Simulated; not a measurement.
# The 3-layer 1T-ZrS2 (AA) between two gates, part 3 of 3

Aim: screening and gap of the neutral 3-layer 1T-ZrS2 (AA) between oppositely charged gates.

Plane-wave DFT, PBE-D3(BJ), built-in PAW (set soft_1); PAW set soft_1 (the session's first sound run).

So far, gap along the path (eV): step 3 (gated layer, displacement field 0) 0.973; step 4 (displacement field 0.905 V/nm) 0.892; step 5 (displacement field 1.81 V/nm) 0.750; step 6 (displacement field 2.71 V/nm) 0.597.

## (7) Gated layer, displacement field 3.62 V/nm

input.yaml

```yaml
crystal:
  lattice:
    - [3.639589531, 0.0, 0.0]
    - [-1.8197947655, 3.1519769932, 0.0]
    - [0.0, 0.0, 59.8839785319]
  atoms:
    - { symbol: S, position: [0.6666666667, 0.3333333333, 0.3799012784] }
    - { symbol: Zr, position: [0.0, 0.0, 0.4043238278] }
    - { symbol: S, position: [0.3333333333, 0.6666666667, 0.4286954066] }
    - { symbol: S, position: [0.6666666667, 0.3333333333, 0.4756405073] }
    - { symbol: Zr, position: [0.0, 0.0, 0.5] }
    - { symbol: S, position: [0.3333333333, 0.6666666667, 0.5243594927] }
    - { symbol: S, position: [0.6666666667, 0.3333333333, 0.5713045934] }
    - { symbol: Zr, position: [0.0, 0.0, 0.5956761722] }
    - { symbol: S, position: [0.3333333333, 0.6666666667, 0.6200987216] }
  periodic: [true, true, false]
  symmetry: { detect: true }
kpoints:
  mp_grid: { grid: [24, 24, 1] }
  band_path:
    path: [[0, 0, 0], [0.5, 0, 0], [0.33333333, 0.33333333, 0], [0, 0, 0]]
    npoints: 16
hamiltonian:
  xc: pbe
  dispersion: d3bj
  pseudopotentials: { kind: paw, paw: { folder: soft_1 } }
scf:
  occupations: { method: fermi_dirac, width: 0.02585 }
  convergence: { dr2_threshold: 1.0e-10 }
output:
  forces: true
  eigenvalues: true
  dos: { projected: true, e_range: [-3, 3], de: 0.01 }
  write_potential: true
  write_density: true
  volumetric_format: npy
  elf: true
external_charges:
  - { charge: 0, barrier: 10, axis: 3, height: 40.634, sigma: 0.25 }
  - { charge: -0.022944, axis: 3, height: 42.134, sigma: 0.5 }
  - { charge: 0, barrier: 10, axis: 3, height: 19.25, sigma: 0.25 }
  - { charge: 0.022944, axis: 3, height: 17.75, sigma: 0.5 }
```

On the command line:

```sh
$ dft run input.yaml --threads 4 --pin off --max-ram 8192MiB --backend cpu --events-out ev --progress --plain --runs-dir out
```

Numbers of over 12 decimals in the logs are rounded to 6 here.

The log of the run:

```text
[...]
Crystal: 9 atoms, lattice volume = 686.983 Å³
Basis set: ecut = 420 eV, 13245 PW (Γ), exchange–correlation on 50×50×810 points (8 copies of the dense FFT grid, shifted against one another)
Bands: 45, of which v1, the nominal top of the filled ones, is band 36 counted from 1 (35 counted from 0)
Symmetry: 6 space group operations
k-points: 61 of 576 (time reversal used)
[...]
--- Band table (eV; the first three rows and the last of 61) ---
  k-point 0: bands = [... 32 lower, -6.4555, -6.3878, -6.0830, -6.0830, -5.0365, -5.0365, -4.7257, -4.7257, ... 5 higher]
  k-point 1: bands = [... 32 lower, -6.5129, -6.3764, -6.2081, -6.1405, -5.0079, -4.9668, -4.6970, -4.6563, ... 5 higher]
  k-point 2: bands = [... 32 lower, -6.6580, -6.5709, -6.3141, -6.2859, -4.9712, -4.7863, -4.6600, -4.4767, ... 5 higher]
  k-point 60: bands = [... 32 lower, -8.0192, -7.9533, -7.8621, -7.5995, -4.2665, -3.9564, -3.6109, -3.6008, ... 5 higher]
[key lines of the parts left out:]
SCF converged after 18 iterations
Free energy (F): -17980.726008 eV
Fermi energy:    -5.877360 eV
```

Elapsed: 1.8 min, on 4 threads of Arm Neoverse V2, shared host; peak memory 2.1 GiB.

Running mean over a fixed 2.5 Å (it still follows the layers) of the planar mean; beyond a gate it holds the 10 eV model barrier. Electron's electrostatic potential energy less the Fermi level against z:

```
z (Å)  electron's electrostatic potential energy less the Fermi level (eV)
  5.0                                                                 14.1
  7.5                                                                 14.1
 10.0                                                                 14.1
 12.5                                                                 14.1
 15.0                                                                 14.1
 17.5                                                                 14.1
 20.0                                                                 6.86
 22.5                                                                -2.61
 25.0                                                                -8.38
 27.5                                                                0.551
 30.0                                                                -8.54
 32.5                                                                 1.01
 35.0                                                                -8.10
 37.5                                                                -1.13
 40.0                                                                 9.37
 42.5                                                                 17.6
 45.0                                                                 17.7
 47.5                                                                 17.7
 50.0                                                                 17.7
 52.5                                                                 17.7
 55.0                                                                 17.7
```

The gap, the smaller of path and mesh, is 0.440 eV.

## (8) Gated layer, displacement field -1.81 V/nm

Edit input.yaml of step 7 so:

```diff
@@ -39,4 +39,4 @@
   - { charge: 0, barrier: 10, axis: 3, height: 40.634, sigma: 0.25 }
-  - { charge: -0.022944, axis: 3, height: 42.134, sigma: 0.5 }
+  - { charge: 0.011472, axis: 3, height: 42.134, sigma: 0.5 }
   - { charge: 0, barrier: 10, axis: 3, height: 19.25, sigma: 0.25 }
-  - { charge: 0.022944, axis: 3, height: 17.75, sigma: 0.5 }
+  - { charge: -0.011472, axis: 3, height: 17.75, sigma: 0.5 }
```

The log of the run:

```text
[...]
Crystal: 9 atoms, lattice volume = 686.983 Å³
Basis set: ecut = 420 eV, 13245 PW (Γ), exchange–correlation on 50×50×810 points (8 copies of the dense FFT grid, shifted against one another)
Bands: 45, of which v1, the nominal top of the filled ones, is band 36 counted from 1 (35 counted from 0)
Symmetry: 6 space group operations
k-points: 61 of 576 (time reversal used)
[...]
--- Band table (eV; the first three rows and the last of 61) ---
  k-point 0: bands = [... 32 lower, -6.4461, -6.4320, -6.2361, -6.2361, -4.8719, -4.8719, -4.7215, -4.7215, ... 5 higher]
  k-point 1: bands = [... 32 lower, -6.5033, -6.4309, -6.3499, -6.2931, -4.8434, -4.8023, -4.6926, -4.6520, ... 5 higher]
  k-point 2: bands = [... 32 lower, -6.7133, -6.6479, -6.4372, -6.3709, -4.8069, -4.6555, -4.6216, -4.4764, ... 5 higher]
  k-point 60: bands = [... 32 lower, -8.0697, -8.0250, -8.0043, -7.7114, -4.1048, -3.9513, -3.7657, -3.4595, ... 5 higher]
[key lines of the parts left out:]
SCF converged after 18 iterations
Free energy (F): -17980.755380 eV
Fermi energy:    -5.873881 eV
```

Run time: 1.8 min. Hardware: 4 threads; peak memory 2.1 GiB.

The density of states has structure finer than the step of the table below, so its rows give means over 0.2 eV, whole bins alone (the curve runs from -3 to 2.02 eV). Peaks (eV: height): -2.97: 14.1, -2.89: 17.6, -2.74: 27.7, -2.62: 17.5, -2.47: 18.2, -1.69: 12.4, -1.30: 13.0.

Density of states against energy, zero at the Fermi level of the run, which the smearing sets inside the gap; means over each step:

energy (eV), density of states (states/eV a cell) and a bar:
```
     -2.8       15.0 ##############################
     -2.6       11.3 #######################
     -2.4       10.4 #####################
     -2.2        7.5 ###############
     -2.0        6.7 #############
     -1.8        9.4 ###################
     -1.6        9.6 ###################
     -1.4        8.2 ################
     -1.2        7.3 ###############
     -1.0        5.0 ##########
     -0.8        2.6 #####
     -0.6        2.2 ####
     -0.4        0.9 ##
     -0.2        0.0 
      0.0        0.0 
      0.2        0.0 
      0.4        0.6 #
      0.6        2.0 ####
      0.8        3.6 #######
      1.0        5.2 ##########
      1.2        6.6 #############
      1.4        6.8 ##############
      1.6        5.5 ###########
      1.8        4.5 #########
```

The gap, the smaller of path and mesh, is 0.750 eV.

## (9) The series together

This step: plane-wave DFT, PBE-D3(BJ), built-in PAW (set soft_1); response to a displacement field between two gates; PAW set soft_1.

The potential behind each gate is read from every run and counted from the uncharged case.

This step gave:

* electrostatic distance between the gates: 9.996 Å
* geometric distance between the gates: 24.38 Å

Electron's potential behind the upper gate less behind the lower, less the value without field. Step of the electron's potential energy between the gates against displacement field D/eps0:

```
displacement field D/eps0 (V/nm)  step of the electron's potential energy between the gates (eV)
                           -1.81                                                           -1.81
                            0.00                                                               0
                            0.90                                                           0.905
                            1.81                                                            1.81
                            2.71                                                            2.71
                            3.62                                                            3.62
```

The smaller of the gaps on the path and on the k-mesh, counted as 0 under 0.03 eV. Table of gap by displacement field D/eps0:

```
displacement field D/eps0 (V/nm)  gap (eV)
                           -1.81     0.750
                            0.00     0.973
                            0.90     0.892
                            1.81     0.750
                            2.71     0.597
                            3.62     0.441
```

By hand: 3.62 V/nm over the 24.38 Å between the sheets would give 8.82 V in vacuum; the run has 3.62 V, as over 9.99 Å.

## (10) The same run with other settings

This step: plane-wave DFT, PBE-D3(BJ), built-in PAW (set soft_1).

An input spoilt on purpose, to show how the run answers: it repeats the earlier run at 0.905 V/nm with kpoints.mp_grid.grid from [24, 24, 1] to [24, 23, 2], and scf.max_iter set to 100.

input.yaml, the sections that differ from step 8:

```yaml
kpoints:
  mp_grid: { grid: [24, 23, 2] }
  band_path:
    path: [[0, 0, 0], [0.5, 0, 0], [0.33333333, 0.33333333, 0], [0, 0, 0]]
    npoints: 16
scf:
  occupations: { method: fermi_dirac, width: 0.02585 }
  convergence: { dr2_threshold: 1.0e-10 }
  max_iter: 100
output:
  forces: true
  eigenvalues: true
  write_potential: true
  write_density: true
  volumetric_format: npy
external_charges:
  - { charge: 0, barrier: 10, axis: 3, height: 40.634, sigma: 0.25 }
  - { charge: -0.005736, axis: 3, height: 42.134, sigma: 0.5 }
  - { charge: 0, barrier: 10, axis: 3, height: 19.25, sigma: 0.25 }
  - { charge: 0.005736, axis: 3, height: 17.75, sigma: 0.5 }
# crystal, hamiltonian: as in step 8
```

The log of the run:

```text
Warning: crystal.symmetry: narrowed to the stabiliser of the k-point mesh — unitary ops 6 → 1; excluded 5 operations that carry a point of the 24×23×2 mesh (shift [0, 0, 0]) off the mesh (the run samples exactly the mesh kpoints.mp_grid names, as under crystal.symmetry.detect: false, and its converged state has the mesh's symmetry, not the crystal's; ε∞, the Born charges and the force constants of a linear response (`dielectric:` by the response, `phonons.method: dfpt`) are averaged over those of the crystal's operations that the state keeps within a tolerance, where `mesh_tensors`, `unaveraged_element` or `gamma_mean_max_change_ev_ang2` stands beside them; [rest of the remark cut]
Engine: dft, aarch64-unknown-linux-gnu
Pseudopotentials: kind: paw
Pseudopotential: S, paw, valence charge 6, recommended cutoff 420 eV (normal), soft_1/S.paw
Pseudopotential: Zr, paw, valence charge 12, recommended cutoff 420 eV (normal), soft_1/Zr.paw
Functional definition: PBE
  parameter kappa = 0.804
  parameter beta = 0.066725
  exchange = pbe_x(kappa = kappa, mu = beta*pi^2/3)
  correlation = pbe_c(beta = beta)
Crystal: 9 atoms, lattice volume = 686.983 Å³
Basis set: ecut = 420 eV, 13245 PW (Γ), exchange–correlation on 50×50×810 points (8 copies of the dense FFT grid, shifted against one another)
Bands: 45, of which v1, the nominal top of the filled ones, is band 36 counted from 1 (35 counted from 0)
Symmetry: 1 space group operations
k-points: 554 of 1104 (time reversal used)
Non-local potential: S, projectors of the file, l = 0: 2, l = 1: 2, l = 2: 1
Non-local potential: Zr, projectors of the file, l = 0: 3, l = 1: 2, l = 2: 2, l = 3: 1
PAW form: soft (Blöchl's): semilocal exchange-correlation on the pseudo side does not see the compensation charge
PAW one-centre angular grid: S, 110 points (default); XC on 64 Gauss nodes
PAW one-centre angular grid: Zr, 590 points (default); XC on 64 Gauss nodes
Initial density: superposition of atomic densities (neutral atoms: chi_scale 0, normalization atom, screened)
Initial wavefunctions: pseudopotential atomic-orbital guess
Functional: x = pbe(κ = 0.804, μ = 0.219515), c = pbe(β = 0.066725)
SCF iter   1: F=—  HF=-17983.112745 eV  |F-HF|=—  |Δ(HF+E_count)|=         —  Δρ=2.73e-2  dr2=8.03e0  ethr=3.10e-3  ⟨swp⟩=16.3  Hψ=204335  notcnv=0
preconditioner: auto → Resta (q_TF=auto, 1.873 Å⁻¹)  ε∞=2.5  [insulator: Δε(μ)=1.805 eV  Ē_g=8.028 eV  σ=0.026 eV  W_gap=1.00  n_scr=34 (ndim 8)  ℏωp=9.8 eV  f_vac=0.695  D(μ)=0.00/eV (n_scr^D=0)  ε∞_Penn≈2.5  vacuum switching on, ρ_ref=4.7e-3 e/Å³]
SCF iter   2: F=—  HF=-17980.890306 eV  |F-HF|=—  |Δ(HF+E_count)|=    2.22e0  Δρ=1.06e-2  dr2=1.12e0  ethr=3.10e-3  ⟨swp⟩=5.5  Hψ=75963  notcnv=0  defer=1711
SCF iter   3: F=—  HF=-17980.768050 eV  |F-HF|=—  |Δ(HF+E_count)|=   1.22e-1  Δρ=5.66e-3  dr2=2.35e-1  ethr=1.55e-3  ⟨swp⟩=4.2  Hψ=48633  notcnv=0  defer=1721
SCF iter   4: F=—  HF=-17980.758910 eV  |F-HF|=—  |Δ(HF+E_count)|=   9.14e-3  Δρ=2.19e-3  dr2=3.94e-2  ethr=3.27e-4  ⟨swp⟩=5.1  Hψ=57882  notcnv=0  defer=1624
SCF iter   5: F=—  HF=-17980.773854 eV  |F-HF|=—  |Δ(HF+E_count)|=   1.49e-2  Δρ=1.32e-3  dr2=1.26e-1  ethr=5.47e-5  ⟨swp⟩=6.9  Hψ=73939  notcnv=0  defer=1588  recentre
SCF iter   6: F=—  HF=-17980.762128 eV  |F-HF|=—  |Δ(HF+E_count)|=   1.17e-2  Δρ=2.31e-4  dr2=4.07e-4  ethr=5.47e-5  ⟨swp⟩=5.6  Hψ=62047  notcnv=0  defer=1616
SCF iter   7: F=—  HF=-17980.762493 eV  |F-HF|=—  |Δ(HF+E_count)|=   3.65e-4  Δρ=1.16e-4  dr2=2.50e-4  ethr=5.65e-7  ⟨swp⟩=4.1  Hψ=64736  notcnv=0  defer=1604
SCF iter   8: F=—  HF=-17980.762502 eV  |F-HF|=—  |Δ(HF+E_count)|=   9.68e-6  Δρ=6.51e-5  dr2=1.12e-4  ethr=3.47e-7  ⟨swp⟩=2.8  Hψ=38862  notcnv=0  defer=1603
SCF iter   9: F=—  HF=-17980.762498 eV  |F-HF|=—  |Δ(HF+E_count)|=   4.11e-6  Δρ=1.56e-5  dr2=2.69e-6  ethr=1.55e-7  ⟨swp⟩=3.2  Hψ=42912  notcnv=0  defer=1603
SCF iter  10: F=—  HF=-17980.762730 eV  |F-HF|=—  |Δ(HF+E_count)|=   2.31e-4  Δρ=7.40e-6  dr2=8.03e-7  ethr=3.74e-9  ⟨swp⟩=3.5  Hψ=57776  notcnv=0  defer=1604
SCF iter  11: F=—  HF=-17980.762730 eV  |F-HF|=—  |Δ(HF+E_count)|=   1.41e-7  Δρ=4.51e-6  dr2=6.10e-7  ethr=1.12e-9  ⟨swp⟩=3.2  Hψ=47339  notcnv=0  defer=1604
SCF iter  12: F=—  HF=-17980.762730 eV  |F-HF|=—  |Δ(HF+E_count)|=   4.12e-9  Δρ=2.07e-6  dr2=7.48e-8  ethr=8.47e-10  ⟨swp⟩=2.7  Hψ=36815  notcnv=0  defer=1604
SCF iter  13: F=—  HF=-17980.762730 eV  |F-HF|=—  |Δ(HF+E_count)|=   8.44e-9  Δρ=9.63e-7  dr2=1.38e-8  ethr=1.04e-10  ⟨swp⟩=3.1  Hψ=46819  notcnv=0  defer=1604
SCF iter  14: F=—  HF=-17980.762730 eV  |F-HF|=—  |Δ(HF+E_count)|=   4.73e-9  Δρ=4.24e-7  dr2=2.08e-9  ethr=1.91e-11  ⟨swp⟩=3.2  Hψ=46315  notcnv=0  defer=1604
SCF iter  15: F=—  HF=-17980.762730 eV  |F-HF|=—  |Δ(HF+E_count)|=   1.65e-9  Δρ=2.12e-7  dr2=1.40e-9  ethr=2.89e-12  ⟨swp⟩=3.2  Hψ=53095  notcnv=0  defer=1604
SCF iter  16: F=—  HF=-17980.762730 eV  |F-HF|=—  |Δ(HF+E_count)|=  1.89e-10  Δρ=1.21e-7  dr2=4.05e-10  ethr=1.95e-12  ⟨swp⟩=1.8  Hψ=30724  notcnv=0  defer=1604
```

Wall time 10 min (4 threads); peak memory 7.4 GiB.

Residual by cycle:

cycle, log10 residual and a bar from the least value:
```
        1        0.9 ##############################
        2        0.0 ############################
        4       -1.4 #######################
        5       -0.9 #########################
        6       -3.4 #################
        8       -4.0 ################
        9       -5.6 ###########
       11       -6.2 #########
       12       -7.1 #######
       13       -7.9 ####
       15       -8.9 ##
       16       -9.4
```

The run was cut off at its time limit.

After 16 cycles the residual stands at 4.1e-10.

The fault put into the input: a mesh that breaks the symmetry.

## (11) The same run with other settings

Another changed input: it repeats the earlier run at 0.905 V/nm with kpoints.mp_grid.shift to [0.5, 0.5, 0.0] and scf.algorithm to density_mixing.

Edit input.yaml of step 10 so:

```diff
@@ -18,3 +18,3 @@
 kpoints:
-  mp_grid: { grid: [24, 23, 2] }
+  mp_grid: { grid: [24, 24, 1], shift: [0.5, 0.5, 0.0] }
   band_path:
@@ -29,3 +29,3 @@
   convergence: { dr2_threshold: 1.0e-10 }
-  max_iter: 100
+  algorithm: density_mixing
 output:
```

The log of the run:

```text
[...]
Crystal: 9 atoms, lattice volume = 686.983 Å³
Basis set: ecut = 420 eV, 13245 PW (Γ), exchange–correlation on 50×50×810 points (8 copies of the dense FFT grid, shifted against one another)
Bands: 45, of which v1, the nominal top of the filled ones, is band 36 counted from 1 (35 counted from 0)
Symmetry: 2 space group operations
k-points: 156 of 576 (time reversal used)
[...]
SCF iter   1: F=—  HF=-17983.112903 eV  |F-HF|=—  |Δ(HF+E_count)|=         —  Δρ=2.73e-2  dr2=8.03e0  ethr=3.10e-3  ⟨swp⟩=16.4  Hψ=57544  notcnv=0
[...]
SCF iter  17: F=-17980.762731 eV  HF=-17980.762731 eV  |F-HF|=1.46e-10  |Δ(HF+E_count)|=  9.46e-11  Δρ=3.10e-8  dr2=1.44e-11  ethr=1.00e-12  ⟨swp⟩=27.9  Hψ=67268  notcnv=0
SCF 1 converged in 17 iterations: F = -17980.762731 eV  dr2 = 1.44e-11
[...]
SCF converged after 17 iterations
Free energy (F): -17980.762731 eV
[...]
Internal energy: -17980.762731 eV  (E = F + TS)
E sigma→0 (E₀):  -17980.762731 eV
Fermi energy:    -5.869309 eV
[...]
--- Forces (eV/Å), atoms and charges each counted from 1 ---
  atom   1  S      0.00000015    -0.00000009    -0.01479116
  atom   2  Zr    -0.00000001     0.00000000     0.03360605
  atom   3  S     -0.00000011     0.00000006    -0.01588431
  atom   4  S      0.00000015    -0.00000008    -0.01376471
  atom   5  Zr    -0.00000000     0.00000000     0.02942015
  atom   6  S     -0.00000014     0.00000008    -0.01563450
  atom   7  S      0.00000011    -0.00000007    -0.01418245
  atom   8  Zr     0.00000001    -0.00000000     0.03253194
  atom   9  S     -0.00000014     0.00000008    -0.02086267
  external charge   1     0.00000000     0.00000000     0.00362591
  external charge   2     0.00000000     0.00000000    -0.00025956
  external charge   3     0.00000000     0.00000000    -0.00406476
  external charge   4     0.00000000     0.00000000     0.00025940
  max |Σ_I F_I| component, the external charges' with the atoms': 6.69e-7 eV/Å
--- Band table (eV; the first three rows and the last of 156) ---
  k-point 0: bands = [... 32 lower, -6.4816, -6.4415, -6.3887, -6.3535, -4.7655, -4.7416, -4.6937, -4.6705, ... 5 higher]
  k-point 1: bands = [... 32 lower, -6.6944, -6.6040, -6.4838, -6.3895, -4.7159, -4.6434, -4.5969, -4.5457, ... 5 higher]
  k-point 2: bands = [... 32 lower, -6.8667, -6.7864, -6.6607, -6.3792, -4.7101, -4.6370, -4.5396, -4.3756, ... 5 higher]
  k-point 155: bands = [... 32 lower, -7.5062, -7.3431, -7.1915, -7.1374, -5.4135, -5.3033, -5.1982, -3.0097, ... 5 higher]
```

It took 3.9 min on 4 threads; peak memory 3.3 GiB; 16 min of CPU time.

Numbers from this step:

* gap along the path: 0.8924 eV
* smallest direct gap along the path: 1.519 eV
* gap, the smaller of path and mesh: 0.8924 eV
* potential beyond the upper barrier and gate, less the barrier, from the Fermi level: 6.322 eV

Deep bands are left out, so band numbers here count from the lowest band kept and differ from the log's. Electronic bands along the path, in eV, zero at the Fermi level of the run, which the smearing sets inside the gap; v1 is the highest filled band, c1 the lowest empty one:

```
  point     v4     v3     v2     v1    c1    c2    c3    c4
      Γ  -0.56  -0.56  -0.44  -0.44  1.08  1.08  1.15  1.15
halfway  -1.28  -1.27  -1.03  -0.75  0.86  0.94  1.04  2.26
      M  -1.64  -1.47  -1.32  -1.27  0.45  0.56  0.67  2.86
halfway  -2.16  -1.95  -1.76  -1.56  1.15  1.28  1.42  2.77
      K  -2.25  -2.22  -2.13  -1.88  1.84  1.92  2.03  2.46
halfway  -1.99  -1.18  -1.07  -0.96  1.43  1.54  1.65  1.74
      Γ  -0.56  -0.56  -0.44  -0.44  1.08  1.08  1.15  1.15
```

```
                                                                                quantity  this run  earlier run  difference
                                                                 gap along the path (eV)    0.8924       0.8924     -1.0e-6
                                                 smallest direct gap along the path (eV)     1.519        1.519     -1.0e-6
potential beyond the upper barrier and gate, less the barrier, from the Fermi level (eV)     6.322        6.322      3.0e-4
```

Nothing in the table moves by 0.01 in its unit.

## (12) What came out

| Property | Result |
| --- | --- |
| gap with uncharged gates | 0.973 eV |
| electrostatic distance between the gates | 10.00 Å |
| geometric distance between the gates | 24.4 Å |
| gap at 3.62 V/nm | 0.440 eV |

In words: The gap goes from 0.97 to 0.44 eV at 3.6 V/nm. The layers screen the field: the voltage is that of a vacuum gap 14.4 Å narrower than the real distance. The gates are charged sheets behind model barriers, not atoms. Gaps are the smaller of those on the path and on the mesh; band edges between these points would make them smaller still. Spin-orbit coupling is left out.

[Logs are printed without paths, hosts, clocks, repeated set-up lines and the standing remarks that a program may print on its own settings, such as how far it seeks lower states.]

[Hosts, paths, dates, database ids (printed as entryN), source tags and the programs' standing remarks are cut or masked in the printed files.]

[Maps of the electrostatic potential energy from the program leave out the sawtooth potential of an applied field or a dipole correction, so their vacuum need not be flat; planar profiles and work functions include it.]
